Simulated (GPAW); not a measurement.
Records of electronic-structure calculations.

```
! title: Ti2C(OH)2 MXene monolayer in an electric field
! method: GPAW, PAW setups; slab in vacuum (and 2 further levels or steps)
! program: GPAW 26.7.0
! settings of one run: mode pw, cutoff 500 eV, PBE, k mesh (12, 12), fermi-dirac smearing, smearing width 0.05 eV, nbands 160, dipole on, probe 6.8 Å, vac 9 Å
! cost: 10 runs, 30 min in all on 1 thread of Intel Xeon 6975P-C (Granite Rapids), shared host (the runs of this entry)
! notes: This run has no spin polarisation, although Ti can carry a moment. The runs had no spin polarisation, so a magnetic state, which thin layers of d-metal atoms can have, wasn’t tested. The layer’s cell and atoms come from the relaxation; spin-orbit coupling and temperature are left out.
! work function, both faces: 2.01 eV
! dipole along the normal: 7.4e-6 e Å, near the numerical noise
! induced dipole per field: 0.584 e Å per V/Å
! out-of-plane polarisability per area, α/(ε0 A): 13.2 Å
CELL_PARAMETERS angstrom
3.03678 0.00000 0.00000
-1.51839 2.62993 0.00000
0.00000 0.00000 24.82840
ATOMIC_POSITIONS crystal
H 0.33333 0.66666 0.36249
O 0.33333 0.66666 0.40175
Ti 0.66667 0.33333 0.45320
C 0.00000 0.00000 0.50000
Ti 0.33333 0.66666 0.54680
O 0.66667 0.33333 0.59825
H 0.66667 0.33333 0.63751
```

[Logs are printed without paths, hosts, clocks, repeated set-up lines and the standing remarks that a program may print on its own settings, such as how far it seeks lower states.]

[Hosts, paths, dates, database ids (printed as entryN), source tags and the programs' standing remarks are cut or masked in the printed files.]
